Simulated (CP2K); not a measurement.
# Core excitations of ethyl trifluoroacetate, part 2 of 2

Aim: the absorption lines of gas-phase ethyl trifluoroacetate (O K edge), atom by atom, and how they depend on functional, basis and the core-level correction.

CP2K 2026.2; core excitations of ethyl trifluoroacetate by linear-response TDDFT with core-valence separation.

So far. Step 2 (Relaxing the start structure): The optimisation converged. Bond lengths (Å): C1–C2 1.511, C2–O3 1.475, O3–C4 1.349, C4–O5 1.215, C4–C6 1.559, C6–F7 1.369, C6–F8 1.351, C6–F9 1.365, C–H 1.097 to 1.099.

## (4) GW2X correction, O K edge

Level of this step: core excitations by linear-response TDDFT with core-valence separation, all-electron GAPW, PBEh(45%), GW2X correction of the core level (CP2K).

Changed: GW2X switched on. The orbitals of the earlier run with this functional and basis are copied in, so most of the SCF is skipped.

run.inp

```
&GLOBAL
  PROJECT mol
  RUN_TYPE ENERGY
  PRINT_LEVEL LOW
  PREFERRED_DIAG_LIBRARY SCALAPACK
&END GLOBAL
&FORCE_EVAL
  &DFT
    BASIS_SET_FILE_NAME EMSL_BASIS_SETS
    POTENTIAL_FILE_NAME POTENTIAL
    AUTO_BASIS RI_XAS MEDIUM
    CHARGE 0
    &MGRID
      CUTOFF 300
      REL_CUTOFF 50
      NGRIDS 5
    &END MGRID
    &QS
      METHOD GAPW
    &END QS
    &POISSON
      PERIODIC NONE
      PSOLVER WAVELET
    &END POISSON
    &SCF
      SCF_GUESS RESTART
      EPS_SCF 1.0E-07
      MAX_SCF 60
    &END SCF
    &XC
      &XC_FUNCTIONAL
        &HYB_GGA_XC_PBEH
          _BETA 0.45
        &END HYB_GGA_XC_PBEH
      &END XC_FUNCTIONAL
      &HF
        FRACTION 0.45
        &MEMORY
          MAX_MEMORY 3600
        &END MEMORY
      &END HF
    &END XC
    &XAS_TDP
      &DONOR_STATES
        DEFINE_EXCITED BY_INDEX
        ATOM_LIST 3 5
        STATE_TYPES 1s 1s
        N_SEARCH 9
        LOCALIZE
      &END DONOR_STATES
      TAMM_DANCOFF T
      N_EXCITED 30
      GRID O 150 200
      &KERNEL
        RI_REGION 3
        &XC_FUNCTIONAL
          &HYB_GGA_XC_PBEH
            _BETA 0.45
          &END HYB_GGA_XC_PBEH
        &END XC_FUNCTIONAL
        &EXACT_EXCHANGE
          FRACTION 0.45
        &END EXACT_EXCHANGE
      &END KERNEL
      &GW2X
      &END GW2X
    &END XAS_TDP
    &LOCALIZE
    &END LOCALIZE
  &END DFT
  &SUBSYS
    &CELL
      ABC 15 15 15
      PERIODIC NONE
    &END CELL
    &TOPOLOGY
      &CENTER_COORDINATES
      &END CENTER_COORDINATES
    &END TOPOLOGY
    &COORD
      C    -2.312911    0.367157    0.183847
      C    -1.151063   -0.475619   -0.289342
      O     0.097144    0.205102    0.104404
      C     1.220944   -0.452847   -0.247551
      O     1.307094   -1.509647   -0.840719
      C     2.457845    0.364123    0.236358
      F     2.448269    1.614050   -0.321869
      F     3.617401   -0.242073   -0.101509
      F     2.446165    0.485291    1.596196
      H    -3.251194   -0.124707   -0.108225
      H    -2.310174    0.476485    1.275461
      H    -2.294821    1.365347   -0.271045
      H    -1.133221   -0.597289   -1.380368
      H    -1.141478   -1.475374    0.164362
    &END COORD
    &KIND C
      BASIS_SET aug-cc-pVDZ
      POTENTIAL ALL
    &END KIND
    &KIND O
      BASIS_SET aug-cc-pVDZ
      POTENTIAL ALL
    &END KIND
    &KIND F
      BASIS_SET aug-cc-pVDZ
      POTENTIAL ALL
    &END KIND
    &KIND H
      BASIS_SET aug-cc-pVDZ
      POTENTIAL ALL
    &END KIND
  &END SUBSYS
&END FORCE_EVAL
```

The run is started by

```bash
$ OMP_NUM_THREADS=2 cp2k.psmp -i run.inp -o run.out
```

Numbers of over 12 decimals in the logs are rounded to 6 here.

The log of the run:

```text
 [... SCF ...]
 Total energy:                                              -604.895175
 [...]
  # Start of calculations for donor state of type 1s for atom   3 of kind O
    The following localized MO(s) have been associated with the donor state(s)
    based on the overlap with the components of a minimal STO basis:
                                             Spin   MO index     overlap(sum)
                                                1          4          0.99622
    The next best overlap for spin 1 is 0.00000 for MO with index    1
    Mulliken population analysis retricted to the associated MO(s) yields:
                                                  Spin  MO index     charge
                                                     1         4      0.996
    - GW2X correction for donor MO with spin  1 and MO index    4:
                             iteration                convergence (eV)
                                     1                       17.253581
                                     2                        4.658127
                                     3                        0.120448
                                     4                        0.000067
      Final GW2X shift for this donor MO (eV):   4.480433
    Calculations done:
    First singlet XAS excitation energy (eV):                534.855079
    Ionization potentials for XPS (GW2X):                    539.799733
  # Start of calculations for donor state of type 1s for atom   5 of kind O
    The following localized MO(s) have been associated with the donor state(s)
    based on the overlap with the components of a minimal STO basis:
                                             Spin   MO index     overlap(sum)
                                                1          5          0.99619
    The next best overlap for spin 1 is 0.00000 for MO with index    1
    Mulliken population analysis retricted to the associated MO(s) yields:
                                                  Spin  MO index     charge
                                                     1         5      0.996
    - GW2X correction for donor MO with spin  1 and MO index    5:
                             iteration                convergence (eV)
                                     1                       16.527495
                                     2                        4.923904
                                     3                        0.146068
                                     4                        0.000104
      Final GW2X shift for this donor MO (eV):   4.925714
    Calculations done:
    First singlet XAS excitation energy (eV):                532.125441
    Ionization potentials for XPS (GW2X):                    538.885033
  !===========================================================================!
  !     End of TDDFPT driven X-rays absorption spectroscopy calculations      !
  !===========================================================================!
 ENERGY| Total FORCE_EVAL ( QS ) energy [hartree]           -602.481426
```

The job ended after 55 s (2 threads of Arm Neoverse V1, shared host; peak memory 3.8 GiB).

The closing ENERGY line (-602.481 Ha) differs from the SCF total energy (-604.895 Ha); it is printed after the GW2X step and isn't used here.

Against PBEh(45%) in aug-cc-pVDZ, the leading lines move by +4.48 eV (O3, to 534.86) and +4.92 eV (O5, to 532.12).

| atom | GW2X shift (eV) | core ionisation energy (eV) | leading line (eV) | term value (eV) |
| --- | --- | --- | --- | --- |
| O3 | 4.48 | 539.80 | 534.86 | 4.94 |
| O5 | 4.93 | 538.89 | 532.12 | 6.77 |

## (5) Another functional, O K edge

Changed: functional from PBEh(45%) to PBEh(60%).

run.inp

```
&GLOBAL
  PROJECT mol
  RUN_TYPE ENERGY
  PRINT_LEVEL LOW
  PREFERRED_DIAG_LIBRARY SCALAPACK
&END GLOBAL
&FORCE_EVAL
  &DFT
    BASIS_SET_FILE_NAME EMSL_BASIS_SETS
    POTENTIAL_FILE_NAME POTENTIAL
    AUTO_BASIS RI_XAS MEDIUM
    CHARGE 0
    &MGRID
      CUTOFF 300
      REL_CUTOFF 50
      NGRIDS 5
    &END MGRID
    &QS
      METHOD GAPW
    &END QS
    &POISSON
      PERIODIC NONE
      PSOLVER WAVELET
    &END POISSON
    &SCF
      SCF_GUESS ATOMIC
      EPS_SCF 1.0E-07
      MAX_SCF 60
    &END SCF
    &XC
      &XC_FUNCTIONAL
        &HYB_GGA_XC_PBEH
          _BETA 0.60
        &END HYB_GGA_XC_PBEH
      &END XC_FUNCTIONAL
      &HF
        FRACTION 0.6
        &MEMORY
          MAX_MEMORY 3600
        &END MEMORY
      &END HF
    &END XC
    &XAS_TDP
      &DONOR_STATES
        DEFINE_EXCITED BY_INDEX
        ATOM_LIST 3 5
        STATE_TYPES 1s 1s
        N_SEARCH 9
        LOCALIZE
      &END DONOR_STATES
      TAMM_DANCOFF T
      N_EXCITED 30
      GRID O 150 200
      &KERNEL
        RI_REGION 3
        &XC_FUNCTIONAL
          &HYB_GGA_XC_PBEH
            _BETA 0.60
          &END HYB_GGA_XC_PBEH
        &END XC_FUNCTIONAL
        &EXACT_EXCHANGE
          FRACTION 0.6
        &END EXACT_EXCHANGE
      &END KERNEL
    &END XAS_TDP
    &LOCALIZE
    &END LOCALIZE
  &END DFT
  &SUBSYS
    &CELL
      ABC 15 15 15
      PERIODIC NONE
    &END CELL
    &TOPOLOGY
      &CENTER_COORDINATES
      &END CENTER_COORDINATES
    &END TOPOLOGY
    &COORD
      C    -2.312911    0.367157    0.183847
      C    -1.151063   -0.475619   -0.289342
      O     0.097144    0.205102    0.104404
      C     1.220944   -0.452847   -0.247551
      O     1.307094   -1.509647   -0.840719
      C     2.457845    0.364123    0.236358
      F     2.448269    1.614050   -0.321869
      F     3.617401   -0.242073   -0.101509
      F     2.446165    0.485291    1.596196
      H    -3.251194   -0.124707   -0.108225
      H    -2.310174    0.476485    1.275461
      H    -2.294821    1.365347   -0.271045
      H    -1.133221   -0.597289   -1.380368
      H    -1.141478   -1.475374    0.164362
    &END COORD
    &KIND C
      BASIS_SET aug-cc-pVDZ
      POTENTIAL ALL
    &END KIND
    &KIND O
      BASIS_SET aug-cc-pVDZ
      POTENTIAL ALL
    &END KIND
    &KIND F
      BASIS_SET aug-cc-pVDZ
      POTENTIAL ALL
    &END KIND
    &KIND H
      BASIS_SET aug-cc-pVDZ
      POTENTIAL ALL
    &END KIND
  &END SUBSYS
&END FORCE_EVAL
```

The log of the run:

```text
 [... SCF ...]
 Total energy:                                              -604.910869
 [...]
  # Start of calculations for donor state of type 1s for atom   3 of kind O
    The following localized MO(s) have been associated with the donor state(s)
    based on the overlap with the components of a minimal STO basis:
                                             Spin   MO index     overlap(sum)
                                                1          4          0.99670
[...]
Mulliken population analysis retricted to the associated MO(s) yields:
                                                  Spin  MO index     charge
                                                     1         5      0.997
    Calculations done:
    First singlet XAS excitation energy (eV):                532.868409
  !===========================================================================!
  !     End of TDDFPT driven X-rays absorption spectroscopy calculations      !
  !===========================================================================!
 ENERGY| Total FORCE_EVAL ( QS ) energy [hartree]           -604.910869
```

Elapsed: 2.7 min, on 2 threads; peak memory 3.5 GiB.

Against PBEh(45%) in aug-cc-pVDZ, the leading lines move by +6.42 eV (O3, to 536.80) and +5.67 eV (O5, to 532.87); the strength of O3's goes from 0.0185 to 0.0216. The next line of O3 over the strength cut lies 1.80 eV higher, against 2.37.

## (6) Another basis, O K edge

Changed: basis from aug-cc-pVDZ to pc-2.

run.inp

```
&GLOBAL
  PROJECT mol
  RUN_TYPE ENERGY
  PRINT_LEVEL LOW
  PREFERRED_DIAG_LIBRARY SCALAPACK
&END GLOBAL
&FORCE_EVAL
  &DFT
    BASIS_SET_FILE_NAME EMSL_BASIS_SETS
    POTENTIAL_FILE_NAME POTENTIAL
    AUTO_BASIS RI_XAS MEDIUM
    CHARGE 0
    &MGRID
      CUTOFF 300
      REL_CUTOFF 50
      NGRIDS 5
    &END MGRID
    &QS
      METHOD GAPW
    &END QS
    &POISSON
      PERIODIC NONE
      PSOLVER WAVELET
    &END POISSON
    &SCF
      SCF_GUESS ATOMIC
      EPS_SCF 1.0E-07
      MAX_SCF 60
    &END SCF
    &XC
      &XC_FUNCTIONAL
        &HYB_GGA_XC_PBEH
          _BETA 0.45
        &END HYB_GGA_XC_PBEH
      &END XC_FUNCTIONAL
      &HF
        FRACTION 0.45
        &MEMORY
          MAX_MEMORY 3600
        &END MEMORY
      &END HF
    &END XC
    &XAS_TDP
      &DONOR_STATES
        DEFINE_EXCITED BY_INDEX
        ATOM_LIST 3 5
        STATE_TYPES 1s 1s
        N_SEARCH 9
        LOCALIZE
      &END DONOR_STATES
      TAMM_DANCOFF T
      N_EXCITED 30
      GRID O 150 200
      &KERNEL
        RI_REGION 3
        &XC_FUNCTIONAL
          &HYB_GGA_XC_PBEH
            _BETA 0.45
          &END HYB_GGA_XC_PBEH
        &END XC_FUNCTIONAL
        &EXACT_EXCHANGE
          FRACTION 0.45
        &END EXACT_EXCHANGE
      &END KERNEL
    &END XAS_TDP
    &LOCALIZE
    &END LOCALIZE
  &END DFT
  &SUBSYS
    &CELL
      ABC 15 15 15
      PERIODIC NONE
    &END CELL
    &TOPOLOGY
      &CENTER_COORDINATES
      &END CENTER_COORDINATES
    &END TOPOLOGY
    &COORD
      C    -2.312911    0.367157    0.183847
      C    -1.151063   -0.475619   -0.289342
      O     0.097144    0.205102    0.104404
      C     1.220944   -0.452847   -0.247551
      O     1.307094   -1.509647   -0.840719
      C     2.457845    0.364123    0.236358
      F     2.448269    1.614050   -0.321869
      F     3.617401   -0.242073   -0.101509
      F     2.446165    0.485291    1.596196
      H    -3.251194   -0.124707   -0.108225
      H    -2.310174    0.476485    1.275461
      H    -2.294821    1.365347   -0.271045
      H    -1.133221   -0.597289   -1.380368
      H    -1.141478   -1.475374    0.164362
    &END COORD
    &KIND C
      BASIS_SET pc-2
      POTENTIAL ALL
    &END KIND
    &KIND O
      BASIS_SET pc-2
      POTENTIAL ALL
    &END KIND
    &KIND F
      BASIS_SET pc-2
      POTENTIAL ALL
    &END KIND
    &KIND H
      BASIS_SET pc-2
      POTENTIAL ALL
    &END KIND
  &END SUBSYS
&END FORCE_EVAL
```

The log of the run:

```text
 [... SCF ...]
 Total energy:                                              -605.063315
 [...]
  # Start of calculations for donor state of type 1s for atom   3 of kind O
    The following localized MO(s) have been associated with the donor state(s)
    based on the overlap with the components of a minimal STO basis:
                                             Spin   MO index     overlap(sum)
                                                1          4          0.99916
[...]
Mulliken population analysis retricted to the associated MO(s) yields:
                                                  Spin  MO index     charge
                                                     1         5      1.000
    Calculations done:
    First singlet XAS excitation energy (eV):                526.595306
  !===========================================================================!
  !     End of TDDFPT driven X-rays absorption spectroscopy calculations      !
  !===========================================================================!
 ENERGY| Total FORCE_EVAL ( QS ) energy [hartree]           -605.063315
```

Elapsed: 3.8 min, on 2 threads; peak memory 5.8 GiB.

Against PBEh(45%) in aug-cc-pVDZ, the leading lines move by -0.57 eV (O3, to 529.81) and -0.60 eV (O5, to 526.60); the strength of O3's goes from 0.0185 to 0.0194.

| atom | energy (eV) | states | strength, one atom |
| --- | --- | --- | --- |
| O3 (bonded to 2 C) | 529.81 | 1 | 0.0194 |
|  | 532.22 | 1 | 0.0320 |
|  | 533.28 | 1 | 0.0060 |
|  | 534.53 | 1 | 0.0194 |
| O5 (bonded to C) | 526.60 | 1 | 0.0440 |
|  | 532.23 | 1 | 0.0023 |
|  | 533.41 | 1 | 0.0068 |
|  | 534.06 | 1 | 0.0079 |

## (7) Full TDDFT, O K edge

Changed: the Tamm–Dancoff approximation dropped. The orbitals of the earlier run with this functional and basis are copied in, so most of the SCF is skipped.

run.inp

```
&GLOBAL
  PROJECT mol
  RUN_TYPE ENERGY
  PRINT_LEVEL LOW
  PREFERRED_DIAG_LIBRARY SCALAPACK
&END GLOBAL
&FORCE_EVAL
  &DFT
    BASIS_SET_FILE_NAME EMSL_BASIS_SETS
    POTENTIAL_FILE_NAME POTENTIAL
    AUTO_BASIS RI_XAS MEDIUM
    CHARGE 0
    &MGRID
      CUTOFF 300
      REL_CUTOFF 50
      NGRIDS 5
    &END MGRID
    &QS
      METHOD GAPW
    &END QS
    &POISSON
      PERIODIC NONE
      PSOLVER WAVELET
    &END POISSON
    &SCF
      SCF_GUESS RESTART
      EPS_SCF 1.0E-07
      MAX_SCF 60
    &END SCF
    &XC
      &XC_FUNCTIONAL
        &HYB_GGA_XC_PBEH
          _BETA 0.45
        &END HYB_GGA_XC_PBEH
      &END XC_FUNCTIONAL
      &HF
        FRACTION 0.45
        &MEMORY
          MAX_MEMORY 3600
        &END MEMORY
      &END HF
    &END XC
    &XAS_TDP
      &DONOR_STATES
        DEFINE_EXCITED BY_INDEX
        ATOM_LIST 3 5
        STATE_TYPES 1s 1s
        N_SEARCH 9
        LOCALIZE
      &END DONOR_STATES
      TAMM_DANCOFF F
      N_EXCITED 30
      GRID O 150 200
      &KERNEL
        RI_REGION 3
        &XC_FUNCTIONAL
          &HYB_GGA_XC_PBEH
            _BETA 0.45
          &END HYB_GGA_XC_PBEH
        &END XC_FUNCTIONAL
        &EXACT_EXCHANGE
          FRACTION 0.45
        &END EXACT_EXCHANGE
      &END KERNEL
    &END XAS_TDP
    &LOCALIZE
    &END LOCALIZE
  &END DFT
  &SUBSYS
    &CELL
      ABC 15 15 15
      PERIODIC NONE
    &END CELL
    &TOPOLOGY
      &CENTER_COORDINATES
      &END CENTER_COORDINATES
    &END TOPOLOGY
    &COORD
      C    -2.312911    0.367157    0.183847
      C    -1.151063   -0.475619   -0.289342
      O     0.097144    0.205102    0.104404
      C     1.220944   -0.452847   -0.247551
      O     1.307094   -1.509647   -0.840719
      C     2.457845    0.364123    0.236358
      F     2.448269    1.614050   -0.321869
      F     3.617401   -0.242073   -0.101509
      F     2.446165    0.485291    1.596196
      H    -3.251194   -0.124707   -0.108225
      H    -2.310174    0.476485    1.275461
      H    -2.294821    1.365347   -0.271045
      H    -1.133221   -0.597289   -1.380368
      H    -1.141478   -1.475374    0.164362
    &END COORD
    &KIND C
      BASIS_SET aug-cc-pVDZ
      POTENTIAL ALL
    &END KIND
    &KIND O
      BASIS_SET aug-cc-pVDZ
      POTENTIAL ALL
    &END KIND
    &KIND F
      BASIS_SET aug-cc-pVDZ
      POTENTIAL ALL
    &END KIND
    &KIND H
      BASIS_SET aug-cc-pVDZ
      POTENTIAL ALL
    &END KIND
  &END SUBSYS
&END FORCE_EVAL
```

The log of the run:

```text
 [... SCF ...]
 Total energy:                                              -604.895175
 [...]
  # Start of calculations for donor state of type 1s for atom   3 of kind O
    The following localized MO(s) have been associated with the donor state(s)
    based on the overlap with the components of a minimal STO basis:
                                             Spin   MO index     overlap(sum)
                                                1          4          0.99622
[...]
Mulliken population analysis retricted to the associated MO(s) yields:
                                                  Spin  MO index     charge
                                                     1         5      0.996
    Calculations done:
    First singlet XAS excitation energy (eV):                527.198874
  !===========================================================================!
  !     End of TDDFPT driven X-rays absorption spectroscopy calculations      !
  !===========================================================================!
 ENERGY| Total FORCE_EVAL ( QS ) energy [hartree]           -604.895175
```

Elapsed: 50 s, on 2 threads; peak memory 3.5 GiB.

Against PBEh(45%) in aug-cc-pVDZ, the leading lines move by -0.01 eV (O3, to 530.37) and 0.00 eV (O5, to 527.20).

## (8) The O K edge level by level

| level | exact exchange (%) | O3 (eV) | O5 (eV) |
| --- | --- | --- | --- |
| PBEh(45%) | 45 | 530.38 | 527.20 |
| PBEh(60%) | 60 | 536.80 | 532.87 |
| PBEh(45%) + GW2X | 45 | 534.86 | 532.12 |

Leading lines.

## (9) Results

```json
{
  "O 1s ionisation energy, PBEh(45%) + GW2X": "O3 539.80 and O5 538.89 eV",
  "O K edge, leading lines, PBEh(45%) + GW2X": "O3 534.86 eV and O5 532.12 eV"
}
```

What this shows: At the O K edge the leading line of O3 moves from 530.4 eV (PBEh(45%)) to 536.8 eV (PBEh(60%)); with GW2X it lies at 534.9 eV (PBEh(45%)). At PBEh(45%) + GW2X the leading lines run from O5 (bonded to C) to O3 (bonded to 2 C) over 2.74 eV. Lines are vertical, at one geometry, with no vibrational structure. GW2X ionisation energies and lines can be off by 1 to 2 eV either way, and a good line position may hide errors that cancel. These values hold no scalar relativity, about 0.4 eV for O 1s. Rydberg lines, and the discretised continuum above threshold, depend on the basis and the box.

[Banner, clock and machine lines of the logs are left out without a mark of their own.]

[Logs are printed without paths, hosts, clocks, repeated set-up lines and the standing remarks that a program may print on its own settings, such as how far it seeks lower states.]

[Hosts, paths, dates, database ids (printed as entryN), source tags and the programs' standing remarks are cut or masked in the printed files.]
